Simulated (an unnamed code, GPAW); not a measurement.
# STM contrast on C/Au(110)

Wanted: filled- and empty-state images of C/Au(110), with its work function.

Method: GPAW, PAW setups; slab in vacuum, in the first sound run; inputs show where later runs differ, in GPAW 26.7.0 and the unnamed code.

Most raw output is cut from this account.

## (1) Set-up

The cell holds 6 atoms: 5 Au and 1 C. Cell: a = 4.080 Å, b = 2.885 Å, c = 22.270 Å, α = 90.0°, β = 90.0°, γ = 90.0°. Vacuum lies along c.

## (2) Relaxation

Forces are removed first; all later runs use this geometry. The lowest 2 atoms are held at bulk positions and keep their forces.

run.py reads:

```python
import json
import numpy as np
from ase import Atoms
from ase.constraints import FixAtoms
from ase.optimize import BFGS
from gpaw import GPAW, PW

slab = Atoms(
    ['Au', 'Au', 'Au', 'Au', 'Au', 'C'],
    positions=[
        [0.00000, 0.00000, 8.00000],
        [2.04000, 1.44250, 9.44250],
        [0.00000, 0.00000, 10.88500],
        [2.04000, 1.44250, 12.32749],
        [0.00000, 0.00000, 13.76999],
        [2.04000, 1.44250, 14.26999]],
    cell=[[4.08, 0.0, 0.0], [0.0, 2.885, 0.0], [0.0, 0.0, 22.26999]],
    pbc=[True, True, False])

slab.calc = GPAW(mode=PW(500), xc='PBE', kpts={'size': (8, 11, 1), 'gamma': True},
                 occupations={'name': 'fermi-dirac', 'width': 0.1}, nbands='160%',
                 convergence={'density': 0.0001}, maxiter=200,
                 poissonsolver={'dipolelayer': 'xy'},
                 symmetry={'tolerance': 1e-3, 'extra_ids': [1, 1, 0, 0, 0, 0]}, txt='slab.txt')
result = {}
slab.set_constraint(FixAtoms([0, 1]))
path = []
opt = BFGS(slab, maxstep=0.2)
opt.attach(lambda: path.append((slab.get_potential_energy(), slab.positions.tolist(), slab.get_forces().tolist())))
result['relaxed'] = bool(opt.run(fmax=0.05, steps=30))
result['path'] = path
energy = slab.get_potential_energy()
fermi = slab.calc.get_fermi_level()
v = slab.calc.get_electrostatic_potential().mean((0, 1)) - fermi
n = slab.calc.get_pseudo_density().mean((0, 1))
L = slab.cell[2, 2]
z = np.arange(len(v)) * L / len(v)
low, high = slab.positions[:, 2].min(), slab.positions[:, 2].max()
below, above = np.interp([low - 5.8, high + 5.8], z, v)
slopes = [np.interp(x, z, np.gradient(v, z)) for x in (low - 5.8, high + 5.8)]
eps = np.array([[slab.calc.get_eigenvalues(k, s) for k in range(len(slab.calc.get_ibz_k_points()))]
                for s in range(slab.calc.get_number_of_spins())]) - fermi
top, bottom = eps[eps < 0].max(), eps[eps > 0].min()
dipole = slab.get_dipole_moment()[2]
print(f'energy {energy:.4f} eV, Fermi level {fermi:.4f} eV, dipole {dipole:.5f} e A')
print(f'potential 5.8 A off the faces, from the Fermi level: lower {below:.4f} eV, upper {above:.4f} eV')
print(f'slope of the potential there: lower {slopes[0]:.5f}, upper {slopes[1]:.5f} eV/A')
print(f'nearest levels on the mesh: {top:.4f} and {bottom:.4f} eV')
print('magnetic moment', round(slab.get_magnetic_moment(), 3))
result.update(energy=energy, fermi=fermi, dipole=dipole, below=below, above=above, slopes=slopes, edges=[top, bottom],
              z=z.tolist(), v=v.tolist(), n=n.tolist(), positions=slab.positions.tolist(),
              forces=slab.get_forces(apply_constraint=False).tolist(), moments=slab.get_magnetic_moments().tolist())
json.dump(result, open('result.json', 'w'))
```

Started as:

```console
$ OMP_NUM_THREADS=1 OPENBLAS_NUM_THREADS=1 python run.py
```

Elapsed: 36 min, on 1 thread of Intel Xeon Platinum 8488C (Sapphire Rapids), shared host; peak memory 0.42 GiB.

Relaxation path:

| step | energy less that of the first step (eV) | largest force (eV/Å) |
| --- | --- | --- |
| 1 | 0.0000 | 1.9555 |
| 2 | -0.1044 | 1.2801 |
| 3 | -0.1936 | 1.0403 |
| 4 | -0.2285 | 0.8784 |
| 5 | -0.2712 | 0.9713 |
| 6 | -0.3345 | 1.1662 |
| 7 | -0.4255 | 1.1624 |
| 8 | -0.5111 | 1.0666 |
| 9 | -0.5826 | 0.9106 |
| 10 | -0.6235 | 0.4795 |
| 11 | -0.6424 | 0.4239 |
| 12 | -0.6485 | 0.3451 |
| 13 | -0.6515 | 0.2774 |
| 14 | -0.6620 | 0.1728 |
| 15 | -0.6645 | 0.1183 |
| 16 | -0.6650 | 0.1138 |
| 17 | -0.6664 | 0.1277 |
| 18 | -0.6681 | 0.1260 |
| 19 | -0.6698 | 0.0940 |
| 20 | -0.6709 | 0.0280 |

The atoms that moved most (Å):

| atom | dx | dy | dz | length |
| --- | --- | --- | --- | --- |
| Au5 | 0.000 | 0.000 | 1.117 | 1.117 |
| C6 | 0.000 | 0.000 | 0.335 | 0.335 |
| Au4 | 0.000 | 0.000 | 0.214 | 0.214 |
| Au3 | 0.000 | 0.000 | 0.121 | 0.121 |

The relaxed structure:

```
Au C
1.0
     4.08000    0.00000    0.00000
     0.00000    2.88500    0.00000
     0.00000    0.00000   22.26999
Au C
5 1
Direct
  0.00000 0.00000 0.35923
  0.50000 0.50000 0.42400
  0.00000 0.00000 0.49420
  0.50000 0.50000 0.56316
  0.00000 0.00000 0.66850
  0.50000 0.50000 0.65583
```

This step gave:

```yaml
dipole_along_the_normal: -0.02930 e·Å
levels_nearest_the_fermi_level_on_the_mesh: -0.01627, 0.01199 eV from the Fermi level
upper_work_function: 5.582 eV
lower_work_function: 5.122 eV
```

The electrostatic potential energy of an electron (without an applied field's), less the Fermi level, planar mean oscillates, so the rows of the table below give means over windows of 1.58 Å about each position, cut where the curve ends. Its maxima inside the range that stand out by 2 % of the span (Å: eV): 8.7: -5.82, 10.2: -4.39, 11.8: -4.94, 13.6: 1.68. Its minima: 8.0: -12.6, 9.5: -13.2, 11.0: -13.2, 12.5: -12.9, 14.8: -19.8.

The electrostatic potential energy of an electron (without an applied field's), less the Fermi level, planar mean by z; means over each step:

| z (Å) | electrostatic potential energy of an electron (without an applied field's), less the Fermi level, planar mean (eV) |
| --- | --- |
| 0.79 | 5.15 |
| 2.37 | 5.12 |
| 3.95 | 5.12 |
| 5.53 | 5.04 |
| 7.11 | -0.597 |
| 8.69 | -9.65 |
| 10.27 | -8.71 |
| 11.85 | -9.02 |
| 13.43 | -2.83 |
| 15.01 | -10.6 |
| 16.59 | 4.86 |
| 18.17 | 5.58 |
| 19.75 | 5.58 |
| 21.33 | 5.57 |

The pseudo valence density, planar mean oscillates, so the rows of the table below give means over windows of 1.48 Å about each position, cut where the curve ends. Its maxima inside the range that stand out by 2 % of the span (Å: e/Å³): 8.0: 0.812, 9.5: 0.837, 10.9: 0.824, 12.4: 0.793, 14.8: 1.01. Its minima: 8.7: 0.488, 10.2: 0.429, 11.7: 0.440, 13.5: 0.206.

Table of pseudo valence density, planar mean by z; means over each step:

z (Å), pseudo valence density, planar mean (e/Å³) and a bar:
```
     3.70       0.00 
     5.18       0.00 
     6.66       0.09 ####
     8.14       0.60 #############################
     9.62       0.62 ##############################
    11.10       0.61 ##############################
    12.58       0.56 ###########################
    14.06       0.47 #######################
    15.54       0.43 #####################
    17.02       0.01 
    18.50       0.00 
    19.98       0.00
```

The relaxation lowered the energy of the cell by 0.671 eV (energies extrapolated to zero smearing; the optimiser's log prints free energies). The largest force left on a free atom is 0.028 eV/Å.

## (3) The slab's potential

The work function is the vacuum plateau of the electrostatic potential less the Fermi level; a dipole layer lets the two faces have plateaus of their own.

Edit run.py of step 2 so:

```diff
@@ -3,4 +3,3 @@
 from ase import Atoms
-from ase.constraints import FixAtoms
-from ase.optimize import BFGS
+from ase.dft.stm import STM
 from gpaw import GPAW, PW
@@ -12,6 +11,6 @@
         [2.04000, 1.44250, 9.44250],
-        [0.00000, 0.00000, 10.88500],
-        [2.04000, 1.44250, 12.32749],
-        [0.00000, 0.00000, 13.76999],
-        [2.04000, 1.44250, 14.26999]],
+        [0.00000, 0.00000, 11.00574],
+        [2.04000, 1.44250, 12.54167],
+        [-0.00000, -0.00000, 14.88744],
+        [2.04000, 1.44250, 14.60534]],
     cell=[[4.08, 0.0, 0.0], [0.0, 2.885, 0.0], [0.0, 0.0, 22.26999]],
@@ -21,12 +20,6 @@
                  occupations={'name': 'fermi-dirac', 'width': 0.1}, nbands='160%',
-                 convergence={'density': 0.0001}, maxiter=200,
+                 convergence={'density': 1e-05}, maxiter=200,
                  poissonsolver={'dipolelayer': 'xy'},
-                 symmetry={'tolerance': 1e-3, 'extra_ids': [1, 1, 0, 0, 0, 0]}, txt='slab.txt')
+                 symmetry={'tolerance': 1e-3}, txt='slab.txt')
 result = {}
-slab.set_constraint(FixAtoms([0, 1]))
-path = []
-opt = BFGS(slab, maxstep=0.2)
-opt.attach(lambda: path.append((slab.get_potential_energy(), slab.positions.tolist(), slab.get_forces().tolist())))
-result['relaxed'] = bool(opt.run(fmax=0.05, steps=30))
-result['path'] = path
 energy = slab.get_potential_energy()
@@ -52,2 +45,16 @@
               forces=slab.get_forces(apply_constraint=False).tolist(), moments=slab.get_magnetic_moments().tolist())
+
+# Images need the states of the whole zone, up to time reversal
+slab.calc = slab.calc.fixed_density(symmetry={'point_group': False}, txt='states.txt', nbands='280%',
+                                    convergence={'bands': 'CBM+2.3'})
+stm = STM(slab)
+result['stm'] = []
+for bias in [-1.5, 2.0]:
+    height = high + 3.5
+    current = stm.get_averaged_current(bias, height)
+    x, y, h = stm.scan(bias, current)
+    i, f = divmod(height / L * stm.ldos.shape[2], 1)
+    I = abs((1 - f) * stm.ldos[:, :, int(i)] + f * stm.ldos[:, :, int(i) + 1])
+    print(f'bias {bias} V: mean current at 3.5 A {current:.4e}, corrugation {np.ptp(h):.4f} A')
+    result['stm'].append(dict(bias=bias, current=current, h=(h - high).tolist(), I=I.tolist()))
 json.dump(result, open('result.json', 'w'))
```

It took 6.1 min on 1 thread; peak memory 0.95 GiB.

This step gave:

```
dipole along the normal                    : -0.03024 e·Å
levels nearest the Fermi level on the mesh : -0.01610, 0.01218 eV from the Fermi level
upper work function                        : 5.583 eV
corrugation -1.5                           : 0.3538 Å
corrugation 2                              : 0.2474 Å
```

The electrostatic potential energy of an electron (without an applied field's), less the Fermi level, planar mean oscillates, so the rows of the table below give means over windows of 1.58 Å about each position, cut where the curve ends. Its maxima inside the range that stand out by 2 % of the span (Å: eV): 8.7: -5.82, 10.2: -4.39, 11.8: -4.94, 13.6: 1.68. Its minima: 8.0: -12.6, 9.5: -13.2, 11.0: -13.2, 12.5: -12.9, 14.8: -19.8.

Electrostatic potential energy of an electron (without an applied field's), less the Fermi level, planar mean against z; means over each step:

(Unchanged from step 2.)

The pseudo valence density, planar mean oscillates, so the rows of the table below give means over windows of 1.48 Å about each position, cut where the curve ends. Its maxima inside the range that stand out by 2 % of the span (Å: e/Å³): 8.0: 0.812, 9.5: 0.837, 10.9: 0.824, 12.4: 0.793, 14.8: 1.01. Its minima: 8.7: 0.488, 10.2: 0.429, 11.7: 0.440, 13.5: 0.206.

Table of pseudo valence density, planar mean by z; means over each step:

| z (Å) | pseudo valence density, planar mean (e/Å³) |
| --- | --- |
| 3.70 | 2.2e-5 |
| 5.18 | 0.00125 |
| 6.66 | 0.0853 |
| 8.14 | 0.600 |
| 9.62 | 0.617 |
| 11.10 | 0.610 |
| 12.58 | 0.563 |
| 14.06 | 0.467 |
| 15.54 | 0.434 |
| 17.02 | 0.00949 |
| 18.50 | 1.2e-4 |
| 19.98 | 1.6e-6 |

Tip height over the top atom over a1 and a2. Sample bias -1.5 V, constant current at the mean current 3.5 Å over the top atom.

Ten even steps from '0' (3.30 Å) to '9' (3.65 Å):
```
999987654321112345678999
999987654321112345678999
999887644321112344678899
998876543211011234567889
888776543210001234567788
887765432100000123456778
877765432100000123456777
877765432100000123456777
887765432100000123456778
888776543210001234567788
998876543211011234567889
999887644321112344678899
999987654321112345678999
999987654321112345678999
999987654321112345678999
```
Columns: a1 from 0 to 0.958; rows upwards: a2 from 0 to 0.933.

Local density of states summed over the bias window over a1 and a2. Sample bias -1.5 V, constant height 3.5 Å over the top atom.

Values in units of 1e-5 arbitrary, 15 rows by 16 columns, each cell a mean:
```
2.8 2.8 2.6 2.3 2.0 1.7 1.4 1.3 1.3 1.3 1.5 1.8 2.1 2.4 2.7 2.8
2.8 2.7 2.5 2.2 1.9 1.7 1.4 1.3 1.3 1.3 1.5 1.7 2.0 2.3 2.6 2.7
2.7 2.6 2.4 2.1 1.8 1.6 1.4 1.3 1.3 1.3 1.5 1.7 2.0 2.2 2.5 2.6
2.5 2.5 2.3 2.0 1.8 1.5 1.3 1.2 1.2 1.3 1.4 1.6 1.9 2.1 2.3 2.5
2.4 2.3 2.1 2.0 1.7 1.5 1.3 1.2 1.2 1.2 1.4 1.5 1.8 2.0 2.2 2.4
2.3 2.2 2.1 1.9 1.6 1.4 1.3 1.2 1.1 1.2 1.3 1.5 1.7 1.9 2.1 2.3
2.3 2.2 2.0 1.8 1.6 1.4 1.3 1.2 1.1 1.2 1.3 1.5 1.7 1.9 2.1 2.2
2.3 2.2 2.0 1.8 1.6 1.4 1.3 1.2 1.1 1.2 1.3 1.5 1.7 1.9 2.1 2.2
2.3 2.2 2.1 1.9 1.6 1.4 1.3 1.2 1.1 1.2 1.3 1.5 1.7 1.9 2.1 2.3
2.4 2.3 2.1 2.0 1.7 1.5 1.3 1.2 1.2 1.2 1.4 1.5 1.8 2.0 2.2 2.4
2.5 2.5 2.3 2.0 1.8 1.5 1.3 1.2 1.2 1.3 1.4 1.6 1.9 2.1 2.3 2.5
2.7 2.6 2.4 2.1 1.8 1.6 1.4 1.3 1.3 1.3 1.5 1.7 2.0 2.2 2.5 2.6
2.8 2.7 2.5 2.2 1.9 1.7 1.4 1.3 1.3 1.3 1.5 1.7 2.0 2.3 2.6 2.7
2.8 2.8 2.6 2.3 2.0 1.7 1.4 1.3 1.3 1.3 1.5 1.8 2.1 2.4 2.7 2.8
2.8 2.8 2.6 2.3 2.0 1.7 1.5 1.3 1.3 1.3 1.5 1.8 2.1 2.4 2.7 2.8
```
Columns: a1 from 0 to 0.958; rows upwards: a2 from 0 to 0.933.

Tip height over the top atom over a1 and a2. Sample bias 2 V, constant current at the mean current 3.5 Å over the top atom.

Ten even steps from '_' (3.37 Å) to '@' (3.62 Å):
```
@@@@@@%%%%**++==--..__________..--==++**%%%%@@@@
@@@@@@%%##**++==::....______....::==++**##%%@@@@
@@@@@@%%##**++--::....______....::--++**##%%@@@@
@@@@%%%%##**==--::....______....::--==**##%%%%@@
%%%%%%##**++==--::....______....::--==++**##%%%%
%%%%%%##**++==--::....______....::--==++**##%%%%
%%%%####**++==--::....______....::--==++**####%%
%%%%####**++==--::....______....::--==++**####%%
%%%%%%##**++==--::....______....::--==++**##%%%%
%%%%%%##**++==--::....______....::--==++**##%%%%
@@@@%%%%##**==--::....______....::--==**##%%%%@@
@@@@@@%%##**++--::....______....::--++**##%%@@@@
@@@@@@%%##**++==::....______....::==++**##%%@@@@
@@@@@@%%%%**++==--..__________..--==++**%%%%@@@@
@@@@@@%%%%##++==--..__________..--==++##%%%%@@@@
```
Columns: a1 from 0 to 0.958; rows upwards: a2 from 0 to 0.933.

Local density of states summed over the bias window over a1 and a2. Sample bias 2 V, constant height 3.5 Å over the top atom.

Ten even steps from '_' (2.51 × 1e-5 arbitrary) to '@' (4.25 × 1e-5 arbitrary):
```
@@@@@@%%##**==--::..__________..::--==**##%%@@@@
@@@@@@%%##++==--::..__________..::--==++##%%@@@@
@@@@%%##**++==--::..__________..::--==++**##%%@@
%%%%%%##**++==--....__________....--==++**##%%%%
%%%%##**++==--::....__________....::--==++**##%%
%%####**++==--::....__________....::--==++**####
######**++==--::....__________....::--==++**####
######**++==--::....__________....::--==++**####
%%####**++==--::....__________....::--==++**####
%%%%##**++==--::....__________....::--==++**##%%
%%%%%%##**++==--....__________....--==++**##%%%%
@@@@%%##**++==--::..__________..::--==++**##%%@@
@@@@@@%%##++==--::..__________..::--==++##%%@@@@
@@@@@@%%##**==--::..__________..::--==**##%%@@@@
@@@@@@%%##**==--::..__________..::--==**##%%@@@@
```
Columns: a1 from 0 to 0.958; rows upwards: a2 from 0 to 0.933.

Force by atom:

| atom | x (eV/Å) | y (eV/Å) | z (eV/Å) | size |
| --- | --- | --- | --- | --- |
| Au1 | 0.0000 | 0.0000 | 0.0501 | 0.0501 |
| Au2 | 0.0000 | 0.0000 | -0.0166 | 0.0166 |
| Au3 | 0.0000 | 0.0000 | -0.0013 | 0.0013 |
| Au4 | 0.0000 | 0.0000 | 0.0247 | 0.0247 |
| Au5 | 0.0000 | 0.0000 | -0.0313 | 0.0313 |
| C6 | 0.0000 | 0.0000 | -0.0257 | 0.0257 |

The potential is flat to 2.5e-5 eV/Å where it is read, so the vacuum is wide enough.

(Part 1 of 2 ends here.)

[Logs are printed without paths, hosts, clocks, repeated set-up lines and the standing remarks that a program may print on its own settings, such as how far it seeks lower states.]

[Hosts, paths, dates, database ids (printed as entryN), source tags and the programs' standing remarks are cut or masked in the printed files.]
